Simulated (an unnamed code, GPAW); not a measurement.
# benzene-1,3-dithiol between two Cu chains: relaxation, then transmission at several levels

How well does benzene-1,3-dithiol between two Cu chains conduct once its atoms have relaxed, and how much do cheaper levels lose?

Method: unnamed-code plane waves; relaxation of the junction with the lead ends held; PAW set soft_1, in the first sound run; inputs show where later runs differ, in GPAW 26.7.0 and the unnamed code.

### Step 1. Starting point

The cell holds 24 atoms: 12 Cu, 2 S, 4 H and 6 C. Cell: a = 18.212 Å, b = 9.410 Å, c = 30.678 Å, α = 90.0°, β = 90.0°, γ = 90.0°. Regions: left lead, 6 atoms (6 Cu); channel, 12 atoms (2 S, 4 H and 6 C); right lead, 6 atoms (6 Cu). Vacuum lies along a and b. The structure is stacked along c, and the current runs across the ab planes.

### Step 2. Relaxation

Transmission follows bond lengths closely, so the atoms between the held lead ends are relaxed first, from a slightly shaken start that lets symmetry break.

Input file input.yaml:

```yaml
crystal:
  lattice:
    - [18.2123054176, 0.0, 0.0]
    - [0.0, 9.4101444134, 0.0]
    - [0.0, 0.0, 30.6778005739]
  atoms:
    - { symbol: Cu, position: [0.5, 0.5, 0.0374863901] }
    - { symbol: Cu, position: [0.5, 0.5, 0.1124591703] }
    - { symbol: Cu, position: [0.5, 0.5, 0.1874319505] }
    - { symbol: Cu, position: [0.5, 0.5, 0.2624047308] }
    - { symbol: Cu, position: [0.5022250022, 0.5010937895, 0.3362402161] }
    - { symbol: Cu, position: [0.4996918251, 0.4989177703, 0.4121276452] }
    - { symbol: S, position: [0.5997806471, 0.6496618938, 0.4108693928] }
    - { symbol: H, position: [0.7521810784, 0.65309607, 0.4309970694] }
    - { symbol: C, position: [0.6479189448, 0.6501402453, 0.4621872405] }
    - { symbol: C, position: [0.7241416752, 0.6499994472, 0.4606590925] }
    - { symbol: H, position: [0.547524124, 0.6560122334, 0.4986873532] }
    - { symbol: C, position: [0.6093574427, 0.6471337505, 0.5010721903] }
    - { symbol: C, position: [0.762305251, 0.6576211799, 0.4993056623] }
    - { symbol: H, position: [0.8180991296, 0.6497156797, 0.4997634477] }
    - { symbol: C, position: [0.7267735521, 0.654867832, 0.5406659177] }
    - { symbol: C, position: [0.645378898, 0.6506509412, 0.5392168238] }
    - { symbol: H, position: [0.7559636504, 0.6519009414, 0.5695866221] }
    - { symbol: S, position: [0.6014653595, 0.6509625819, 0.590043246] }
    - { symbol: Cu, position: [0.4977853591, 0.4992484757, 0.5884608129] }
    - { symbol: Cu, position: [0.5019644039, 0.4955631285, 0.6601530398] }
    - { symbol: Cu, position: [0.5, 0.5, 0.7375952692] }
    - { symbol: Cu, position: [0.5, 0.5, 0.8125680495] }
    - { symbol: Cu, position: [0.5, 0.5, 0.8875408297] }
    - { symbol: Cu, position: [0.5, 0.5, 0.9625136099] }
kpoints:
  mp_grid: { grid: [1, 1, 3] }
hamiltonian:
  xc: pbe
  pseudopotentials: { kind: paw, paw: { folder: soft_1 } }
scf:
  occupations: { method: fermi_dirac, width: 0.1 }
relax:
  f_tol: 0.03
  max_steps: 80
  constraints: [{ sites: [0, 1, 2, 3, 20, 21, 22, 23] }]
```

Run with:

```sh
> dft run input.yaml --threads 4 --pin off --max-ram 8192MiB --backend cpu --events-out ev --progress --plain --runs-dir out
```

Numbers of over 12 decimals in the logs are rounded to 6 here.

The program printed:

```text
Engine: dft, aarch64-unknown-linux-gnu
Pseudopotentials: kind: paw
Pseudopotential: Cu, paw, valence charge 19, recommended cutoff 420 eV (normal), soft_1/Cu.paw
Pseudopotential: S, paw, valence charge 6, recommended cutoff 420 eV (normal), soft_1/S.paw
Pseudopotential: H, paw, valence charge 1, recommended cutoff 420 eV (normal), soft_1/H.paw
Pseudopotential: C, paw, valence charge 4, recommended cutoff 420 eV (normal), soft_1/C.paw
Functional definition: PBE
  parameter kappa = 0.804
  parameter beta = 0.066725
  exchange = pbe_x(kappa = kappa, mu = beta*pi^2/3)
  correlation = pbe_c(beta = beta)
Crystal: 24 atoms, lattice volume = 5257.574 Å³
Basis set: ecut = 420 eV, 102825 PW (Γ), exchange–correlation on 250×128×432 points (8 copies of the dense FFT grid, shifted against one another)
Bands: 161, of which v1, the nominal top of the filled ones, is band 134 counted from 1 (133 counted from 0)
Symmetry: 1 space group operations
Space group: P1 (ITA 1), of the structure as read, at distance tolerance 1.7e-4 Å
k-points: 2 of 3 (time reversal used)
Non-local potential: Cu, projectors of the file, l = 0: 3, l = 1: 2, l = 2: 3, l = 3: 1
Non-local potential: S, projectors of the file, l = 0: 2, l = 1: 2, l = 2: 1
Non-local potential: H, projectors of the file, l = 0: 2, l = 1: 1
Non-local potential: C, projectors of the file, l = 0: 2, l = 1: 2, l = 2: 1
PAW form: soft (Blöchl's): semilocal exchange-correlation on the pseudo side does not see the compensation charge
PAW one-centre angular grid: Cu, 590 points (default); XC on 64 Gauss nodes
PAW one-centre angular grid: S, 110 points (default); XC on 64 Gauss nodes
PAW one-centre angular grid: H, 110 points (default); XC on 64 Gauss nodes
PAW one-centre angular grid: C, 110 points (default); XC on 64 Gauss nodes
Initial density: superposition of atomic densities (neutral atoms: chi_scale 0, normalization atom)
Initial wavefunctions: pseudopotential atomic-orbital guess
Functional: x = pbe(κ = 0.804, μ = 0.219515), c = pbe(β = 0.066725)
SCF iter   1: F=—  HF=-82865.844353 eV  |F-HF|=—  |Δ(HF+E_count)|=         —  Δρ=4.81e-2  dr2=1.85e2  ethr=3.10e-3  ⟨swp⟩=11.0  Hψ=1709  notcnv=0  defer=5
preconditioner: auto → LDOS  [metal: Δε(μ)=0.063 eV  Ē_g=5.360 eV  σ=0.100 eV  W_gap=0.16  n_scr=416 (ndim 8)  ℏωp=6.6 eV  f_vac=0.848  D(μ)=39.20/eV (n_scr^D=142)  β→1.0]
SCF iter   2: F=—  HF=-82858.164613 eV  |F-HF|=—  |Δ(HF+E_count)|=    7.68e0  Δρ=3.19e-2  dr2=6.10e1  ethr=3.10e-3  ⟨swp⟩=6.0  Hψ=934  notcnv=0  defer=15
SCF iter   3: F=—  HF=-82851.606530 eV  |F-HF|=—  |Δ(HF+E_count)|=    6.56e0  Δρ=1.52e-2  dr2=9.26e0  ethr=3.10e-3  ⟨swp⟩=4.0  Hψ=970  notcnv=0  defer=22
SCF iter   4: F=—  HF=-82850.981174 eV  |F-HF|=—  |Δ(HF+E_count)|=   6.25e-1  Δρ=1.42e-2  dr2=8.83e0  ethr=3.10e-3  ⟨swp⟩=3.0  Hψ=680  notcnv=0  defer=22
SCF iter   5: F=—  HF=-82850.520956 eV  |F-HF|=—  |Δ(HF+E_count)|=   4.60e-1  Δρ=4.38e-3  dr2=6.59e-1  ethr=3.10e-3  ⟨swp⟩=2.0  Hψ=499  notcnv=0  defer=22
SCF iter   6: F=—  HF=-82850.519503 eV  |F-HF|=—  |Δ(HF+E_count)|=   1.45e-3  Δρ=1.01e-3  dr2=4.55e-2  ethr=2.46e-4  ⟨swp⟩=2.0  Hψ=488  notcnv=0  defer=22
SCF iter   7: F=—  HF=-82850.555043 eV  |F-HF|=—  |Δ(HF+E_count)|=   3.55e-2  Δρ=9.57e-4  dr2=3.81e-2  ethr=1.70e-5  ⟨swp⟩=2.0  Hψ=642  notcnv=0  defer=22
SCF iter   8: F=—  HF=-82850.562683 eV  |F-HF|=—  |Δ(HF+E_count)|=   7.64e-3  Δρ=4.11e-4  dr2=9.44e-3  ethr=1.42e-5  ⟨swp⟩=2.0  Hψ=464  notcnv=0  defer=22
SCF iter   9: F=—  HF=-82850.565412 eV  |F-HF|=—  |Δ(HF+E_count)|=   2.73e-3  Δρ=2.34e-4  dr2=3.49e-3  ethr=3.52e-6  ⟨swp⟩=2.0  Hψ=464  notcnv=0  defer=22
SCF iter  10: F=—  HF=-82850.566782 eV  |F-HF|=—  |Δ(HF+E_count)|=   1.37e-3  Δρ=1.05e-4  dr2=7.25e-4  ethr=1.30e-6  ⟨swp⟩=2.0  Hψ=309  notcnv=0  defer=22
SCF iter  11: F=—  HF=-82850.567457 eV  |F-HF|=—  |Δ(HF+E_count)|=   6.74e-4  Δρ=7.10e-5  dr2=2.97e-4  ethr=2.71e-7  ⟨swp⟩=2.0  Hψ=423  notcnv=0  defer=22
SCF iter  12: F=—  HF=-82850.567934 eV  |F-HF|=—  |Δ(HF+E_count)|=   4.78e-4  Δρ=4.48e-5  dr2=1.26e-4  ethr=1.11e-7  ⟨swp⟩=2.0  Hψ=410  notcnv=0  defer=22
SCF iter  13: F=—  HF=-82850.568023 eV  |F-HF|=—  |Δ(HF+E_count)|=   8.84e-5  Δρ=2.15e-5  dr2=2.36e-5  ethr=4.70e-8  ⟨swp⟩=1.0  Hψ=300  notcnv=0  defer=22
SCF iter  14: F=-82850.568092 eV  HF=-82850.568049 eV  |F-HF|=4.31e-5  |Δ(HF+E_count)|=   2.62e-5  Δρ=9.36e-6  dr2=4.51e-6  ethr=8.40e-9  ⟨swp⟩=4.0  Hψ=1016  notcnv=0
SCF 1 converged in 14 iterations: F = -82850.568092 eV  dr2 = 4.51e-6
  greatest PAW one-centre occupation: 1.000 electrons in one spin orbital (limit 2), on the Cu atom at site 18 (counted from 0), in its partial waves of l = 0
relax step   1: F+E_penalty+E_count = -82850.56809197 eV  Δ(F+E_penalty+E_count) = +0.000e0 eV  max|allowed force component| = 3.785e0 eV/Å  Δτ_max = 0.0000 Å  (14 SCF iters, dr2 threshold 2.25e-5 eV, accepted)
Initial density: handed on by an earlier stage of this run
Initial wavefunctions: those handed on with the density
iter 1 solved again at ethr=7.19e-4 eV; its pass at ethr=3.10e-3 eV (dr2=1.93e0 eV) is discarded
SCF iter   1: F=—  HF=-82851.744350 eV  |F-HF|=—  |Δ(HF+E_count)|=         —  Δρ=7.05e-3  dr2=1.93e0  ethr=7.19e-4  ⟨swp⟩=1.0  Hψ=1403  notcnv=0  defer=25
preconditioner: auto → LDOS  [insulator: Δε(μ)=0.339 eV  Ē_g=5.921 eV  σ=0.100 eV  W_gap=0.61  n_scr=416 (ndim 8)  ℏωp=6.7 eV  f_vac=0.863  D(μ)=10.16/eV (n_scr^D=14)  ε∞_Penn≈2.3  β→1.0]
SCF iter   2: F=—  HF=-82851.548154 eV  |F-HF|=—  |Δ(HF+E_count)|=   1.96e-1  Δρ=3.06e-3  dr2=6.45e-1  ethr=7.19e-4  ⟨swp⟩=3.5  Hψ=682  notcnv=0  defer=25
SCF iter   3: F=—  HF=-82851.460062 eV  |F-HF|=—  |Δ(HF+E_count)|=   8.81e-2  Δρ=2.39e-3  dr2=2.66e-1  ethr=2.41e-4  ⟨swp⟩=3.0  Hψ=866  notcnv=0  defer=25
SCF iter   4: F=—  HF=-82851.416270 eV  |F-HF|=—  |Δ(HF+E_count)|=   4.38e-2  Δρ=4.29e-4  dr2=1.35e-2  ethr=9.93e-5  ⟨swp⟩=2.0  Hψ=441  notcnv=0  defer=25
SCF iter   5: F=—  HF=-82851.419824 eV  |F-HF|=—  |Δ(HF+E_count)|=   3.55e-3  Δρ=2.68e-4  dr2=2.86e-3  ethr=5.04e-6  ⟨swp⟩=3.0  Hψ=498  notcnv=0  defer=25
SCF iter   6: F=—  HF=-82851.421066 eV  |F-HF|=—  |Δ(HF+E_count)|=   1.24e-3  Δρ=7.38e-5  dr2=2.96e-4  ethr=1.07e-6  ⟨swp⟩=2.0  Hψ=445  notcnv=0  defer=25
SCF iter   7: F=—  HF=-82851.422414 eV  |F-HF|=—  |Δ(HF+E_count)|=   1.35e-3  Δρ=4.61e-5  dr2=1.02e-4  ethr=1.10e-7  ⟨swp⟩=2.0  Hψ=471  notcnv=0  defer=25
SCF iter   8: F=—  HF=-82851.422711 eV  |F-HF|=—  |Δ(HF+E_count)|=   2.97e-4  Δρ=2.52e-5  dr2=3.08e-5  ethr=3.82e-8  ⟨swp⟩=2.0  Hψ=437  notcnv=0  defer=25
[...]
relax step  27: F+E_penalty+E_count = -82853.56899497 eV  Δ(F+E_penalty+E_count) = -1.517e-2 eV  max|allowed force component| = 7.431e-2 eV/Å  Δτ_max = 0.1987 Å  (12 SCF iters, dr2 threshold 9.60e-7 eV, accepted)
relax step  28: F+E_penalty+E_count = -82853.58060981 eV  Δ(F+E_penalty+E_count) = -1.161e-2 eV  max|allowed force component| = 8.242e-2 eV/Å  Δτ_max = 0.1955 Å  (11 SCF iters, dr2 threshold 1.15e-6 eV, accepted)
relax step  29: F+E_penalty+E_count = -82853.58883220 eV  Δ(F+E_penalty+E_count) = -8.222e-3 eV  max|allowed force component| = 1.317e-1 eV/Å  Δτ_max = 0.1969 Å  (11 SCF iters, dr2 threshold 6.79e-6 eV, accepted)
relax step  30: F+E_penalty+E_count = -82853.59377079 eV  Δ(F+E_penalty+E_count) = -4.939e-3 eV  max|allowed force component| = 1.583e-1 eV/Å  Δτ_max = 0.1589 Å  (9 SCF iters, dr2 threshold 1.74e-5 eV, accepted)
relax step  31: F+E_penalty+E_count = -82853.59794993 eV  Δ(F+E_penalty+E_count) = -4.179e-3 eV  max|allowed force component| = 1.580e-1 eV/Å  Δτ_max = 0.1080 Å  (7 SCF iters, dr2 threshold 2.51e-5 eV, accepted)
relax step  32: F+E_penalty+E_count = -82853.60267636 eV  Δ(F+E_penalty+E_count) = -4.726e-3 eV  max|allowed force component| = 1.385e-1 eV/Å  Δτ_max = 0.1354 Å  (7 SCF iters, dr2 threshold 2.48e-5 eV, accepted)
relax step  33: F+E_penalty+E_count = -82853.60548341 eV  Δ(F+E_penalty+E_count) = -2.807e-3 eV  max|allowed force component| = 1.549e-1 eV/Å  Δτ_max = 0.0844 Å  (7 SCF iters, dr2 threshold 1.47e-5 eV, accepted)
relax step  34: F+E_penalty+E_count = -82853.60831940 eV  Δ(F+E_penalty+E_count) = -2.836e-3 eV  max|allowed force component| = 1.331e-1 eV/Å  Δτ_max = 0.0446 Å  (6 SCF iters, dr2 threshold 1.84e-5 eV, accepted)
relax step  35: F+E_penalty+E_count = -82853.61109983 eV  Δ(F+E_penalty+E_count) = -2.780e-3 eV  max|allowed force component| = 7.539e-2 eV/Å  Δτ_max = 0.0698 Å  (7 SCF iters, dr2 threshold 1.31e-5 eV, accepted)
relax step  36: F+E_penalty+E_count = -82853.61254978 eV  Δ(F+E_penalty+E_count) = -1.450e-3 eV  max|allowed force component| = 3.495e-2 eV/Å  Δτ_max = 0.0685 Å  (8 SCF iters, dr2 threshold 1.82e-6 eV, accepted)
relax step  37: F+E_penalty+E_count = -82853.61394792 eV  Δ(F+E_penalty+E_count) = -1.398e-3 eV  max|allowed force component| = 2.553e-2 eV/Å  Δτ_max = 0.1048 Å  (10 SCF iters, accepted)
relax step  38: F+E_penalty+E_count = -82853.61421580 eV  Δ(F+E_penalty+E_count) = -2.679e-4 eV  max|allowed force component| = 9.463e-2 eV/Å  Δτ_max = 0.1950 Å  (12 SCF iters, accepted)
relax step  39: F+E_penalty+E_count = -82853.61511367 eV  Δ(F+E_penalty+E_count) = -8.979e-4 eV  max|allowed force component| = 2.290e-2 eV/Å  Δτ_max = 0.0526 Å  (7 SCF iters, dr2 threshold 4.78e-6 eV, accepted)
iter 1 solved again at ethr=8.16e-10 eV; its pass at ethr=3.10e-3 eV (dr2=2.19e-6 eV) is discarded
SCF iter   1: F=—  HF=-82853.615171 eV  |F-HF|=—  |Δ(HF+E_count)|=         —  Δρ=7.65e-6  dr2=2.19e-6  ethr=8.16e-10  ⟨swp⟩=1.0  Hψ=760  notcnv=0  defer=22
preconditioner: auto → LDOS  [insulator: Δε(μ)=0.311 eV  Ē_g=6.067 eV  σ=0.100 eV  W_gap=0.58  n_scr=416 (ndim 8)  ℏωp=6.7 eV  f_vac=0.866  D(μ)=10.34/eV (n_scr^D=14)  ε∞_Penn≈2.2  β→1.0]
SCF iter   2: F=—  HF=-82853.615111 eV  |F-HF|=—  |Δ(HF+E_count)|=   6.01e-5  Δρ=1.13e-5  dr2=3.92e-6  ethr=8.16e-10  ⟨swp⟩=2.0  Hψ=570  notcnv=0  defer=22
SCF iter   3: F=—  HF=-82853.615114 eV  |F-HF|=—  |Δ(HF+E_count)|=   3.41e-6  Δρ=4.78e-6  dr2=7.65e-7  ethr=8.16e-10  ⟨swp⟩=2.0  Hψ=570  notcnv=0  defer=22
SCF iter   4: F=-82853.615115 eV  HF=-82853.615115 eV  |F-HF|=3.93e-7  |Δ(HF+E_count)|=   7.77e-7  Δρ=1.51e-6  dr2=9.05e-8  ethr=3.73e-11  ⟨swp⟩=4.0  Hψ=1180  notcnv=0
SCF 40 converged in 4 iterations: F = -82853.615115 eV  dr2 = 9.05e-8
relax step  40: F+E_penalty+E_count = -82853.61511527 eV  Δ(F+E_penalty+E_count) = -1.594e-6 eV  max|allowed force component| = 2.285e-2 eV/Å  Δτ_max = 0.0000 Å  (4 SCF iters, accepted)
SCF converged after 4 iterations
Free energy (F): -82853.615115 eV
Harris-Foulkes:  -82853.615115 eV  (|F-HF|=3.93e-7)
Internal energy: -82853.228722 eV  (E = F + TS)
E sigma→0 (E₀):  -82853.421918 eV
Entropy (-TS):   -0.386394 eV (-16.100 meV/atom)
Fermi energy:    -4.058855 eV
--- Per-component energies (eV) ---
  E_band       = -9163.924208
  E_kinetic    = 3927.504431
  E_local      = -166768.959076  (includes V_loc(G=0)·N_el)
  E_nonlocal   = 11056.649646
  E_hartree    = 76708.345406
  E_xc         = -1278.349491
  E_vxc        = -1564.776532  (∫ρ·V_xc dr)
  E_paw        = -23740.622762  (= ΣΔE_a)
  E_vpaw       = -9231.080624  (= ΣTr[D̂ρ^β])
  E_aug_tail   = 0.007533  (compensation charges beyond the density's cutoff)
  E_ewald      = 17242.195591
  E_smearing   = -0.386394  (= −TS)
  E_closure    = 0.000000  (closes the sum)
  Σ components = -82853.615115   (vs F -82853.615115, Δ=0.00e0)
--- Forces (eV/Å), atoms counted from 1 ---
  atom   1  Cu     0.00319718     0.00208859    -0.04784008
  atom   2  Cu     0.00438488     0.00198129     0.04639545
  atom   3  Cu    -0.01120200     0.01874906    -0.11885631
  atom   4  Cu     0.00916624    -0.00953798     0.43500050
  atom   5  Cu    -0.01990478    -0.01147724     0.01109061
  atom   6  Cu     0.01333887     0.02110370     0.00879707
  atom   7  S      0.02285383    -0.02180957     0.00410025
  atom   8  H     -0.00410330    -0.00028704     0.00755187
  atom   9  C     -0.01783538     0.00880914    -0.01373829
  atom  10  C      0.00507416    -0.00641077     0.00959438
  atom  11  H      0.00318514    -0.00130888     0.00087824
  atom  12  C      0.00738577    -0.00759576    -0.00105562
  atom  13  C     -0.00457302     0.01059824    -0.00530509
  atom  14  H     -0.00406353    -0.00058622     0.00064331
  atom  15  C      0.00316071    -0.01170236    -0.00655189
  atom  16  C     -0.00963115     0.01544096     0.00203286
  atom  17  H     -0.00389087     0.00349638    -0.00918110
  atom  18  S      0.00653735    -0.00133416    -0.01340776
  atom  19  Cu     0.00108754    -0.00060906    -0.00020843
  atom  20  Cu     0.00470018    -0.00017316    -0.00248814
  atom  21  Cu    -0.03710338    -0.08414503    -0.31585379
  atom  22  Cu     0.04468707     0.12572364    -0.01178052
  atom  23  Cu    -0.00907513    -0.02953126    -0.00555355
  atom  24  Cu    -0.00742986    -0.02157267     0.02575678
  max |Σ_I F_I| component: 9.02e-5 eV/Å
--- Relaxed structure (40 steps of the walk, 40 accepted, 0 SCFs on fresh bases) ---
  F+E_penalty+E_count = -82853.61511527 eV   max|allowed force component| = 2.285e-2 eV/Å
  atoms:
    - { symbol: Cu, position: [0.500000, 0.500000, 0.0374863901] }
    - { symbol: Cu, position: [0.500000, 0.500000, 0.112459] }
    - { symbol: Cu, position: [0.500000, 0.500000, 0.187432] }
    - { symbol: Cu, position: [0.500000, 0.500000, 0.2624047308] }
    - { symbol: Cu, position: [0.534669, 0.625855, 0.326997] }
    - { symbol: Cu, position: [0.447557, 0.444528, 0.332890] }
    - { symbol: S, position: [0.465163, 0.603308, 0.385828] }
    - { symbol: H, position: [0.613189, 0.486300, 0.408405] }
    - { symbol: C, position: [0.507725, 0.544734, 0.435781] }
    - { symbol: C, position: [0.580313, 0.495706, 0.437945] }
    - { symbol: H, position: [0.409615, 0.597404, 0.472118] }
    - { symbol: C, position: [0.465794, 0.557838, 0.473884] }
    - { symbol: C, position: [0.609851, 0.460141, 0.478537] }
    - { symbol: H, position: [0.666366, 0.422233, 0.480423] }
    - { symbol: C, position: [0.568627, 0.472347, 0.516649] }
    - { symbol: C, position: [0.495667, 0.521380, 0.514959] }
    - { symbol: H, position: [0.592543, 0.443673, 0.548012] }
    - { symbol: S, position: [0.436901, 0.536896, 0.560538] }
    - { symbol: Cu, position: [0.488839, 0.536357, 0.622828] }
    - { symbol: Cu, position: [0.526563, 0.660220, 0.683749] }
    - { symbol: Cu, position: [0.500000, 0.500000, 0.737595] }
    - { symbol: Cu, position: [0.500000, 0.500000, 0.812568] }
    - { symbol: Cu, position: [0.500000, 0.500000, 0.887541] }
    - { symbol: Cu, position: [0.500000, 0.500000, 0.962514] }
```

Wall time 35 min (4 threads of Arm Neoverse V1, shared host); peak memory 5.3 GiB.

Relaxation path (22 of 40):

| step | energy less that of the first step (eV) | largest force component (eV/Å) |
| --- | --- | --- |
| 1 | 0.0000 | 3.7852 |
| 3 | -1.1291 | 0.7279 |
| 5 | -1.4788 | 0.2399 |
| 7 | -1.7341 | 0.1808 |
| 8 | -1.8318 | 0.1555 |
| 10 | -2.0564 | 0.3353 |
| 12 | -2.2626 | 0.2590 |
| 14 | -2.4530 | 0.1601 |
| 16 | -2.6061 | 0.1948 |
| 18 | -2.7327 | 0.1136 |
| 20 | -2.8213 | 0.1423 |
| 21 | -2.8585 | 0.0854 |
| 23 | -2.9199 | 0.1282 |
| 25 | -2.9668 | 0.1486 |
| 27 | -3.0009 | 0.0743 |
| 29 | -3.0207 | 0.1318 |
| 31 | -3.0299 | 0.1580 |
| 33 | -3.0374 | 0.1549 |
| 34 | -3.0402 | 0.1331 |
| 36 | -3.0445 | 0.0350 |
| 38 | -3.0461 | 0.0946 |
| 40 | -3.0470 | 0.0229 |

The atoms that moved most (Å):

| atom | dx | dy | dz | length |
| --- | --- | --- | --- | --- |
| H17 | -2.976 | -1.959 | -0.662 | 3.624 |
| H14 | -2.763 | -2.141 | -0.593 | 3.546 |
| C15 | -2.880 | -1.718 | -0.737 | 3.433 |
| C13 | -2.777 | -1.858 | -0.637 | 3.401 |
| S18 | -2.997 | -1.073 | -0.905 | 3.310 |
| C16 | -2.727 | -1.216 | -0.744 | 3.077 |
| C10 | -2.619 | -1.452 | -0.697 | 3.075 |
| H8 | -2.531 | -1.570 | -0.693 | 3.058 |

The relaxed structure:

```cif
data_structure
_symmetry_space_group_name_H-M 'P 1'
_symmetry_Int_Tables_number 1
_cell_length_a 18.2123
_cell_length_b 9.4101
_cell_length_c 30.6778
_cell_angle_alpha 90.000
_cell_angle_beta 90.000
_cell_angle_gamma 90.000
_cell_volume 5257.57
loop_
_atom_site_label
_atom_site_type_symbol
_atom_site_fract_x
_atom_site_fract_y
_atom_site_fract_z
_atom_site_occupancy
Cu1 Cu 0.50000 0.50000 0.03749 1
Cu2 Cu 0.50000 0.50000 0.11246 1
Cu3 Cu 0.50000 0.50000 0.18743 1
Cu4 Cu 0.50000 0.50000 0.26240 1
Cu5 Cu 0.53467 0.62586 0.32700 1
Cu6 Cu 0.44756 0.44453 0.33289 1
S7 S 0.46516 0.60331 0.38583 1
H8 H 0.61319 0.48630 0.40840 1
C9 C 0.50772 0.54473 0.43578 1
C10 C 0.58031 0.49571 0.43795 1
H11 H 0.40962 0.59740 0.47212 1
C12 C 0.46579 0.55784 0.47388 1
C13 C 0.60985 0.46014 0.47854 1
H14 H 0.66637 0.42223 0.48042 1
C15 C 0.56863 0.47235 0.51665 1
C16 C 0.49567 0.52138 0.51496 1
H17 H 0.59254 0.44367 0.54801 1
S18 S 0.43690 0.53690 0.56054 1
Cu19 Cu 0.48884 0.53636 0.62283 1
Cu20 Cu 0.52656 0.66022 0.68375 1
Cu21 Cu 0.50000 0.50000 0.73760 1
Cu22 Cu 0.50000 0.50000 0.81257 1
Cu23 Cu 0.50000 0.50000 0.88754 1
Cu24 Cu 0.50000 0.50000 0.96251 1
```

This step gave:

```
free energy         : -82853.6151 eV
smearing term TS    : 0.3864 eV
symmetry operations : 1
```

The relaxation lowered the energy of the cell by 3.05 eV.

[end of part 1 of 4]

[Logs are printed without paths, hosts, clocks, repeated set-up lines and the standing remarks that a program may print on its own settings, such as how far it seeks lower states.]

[Hosts, paths, dates, database ids (printed as entryN), source tags and the programs' standing remarks are cut or masked in the printed files.]
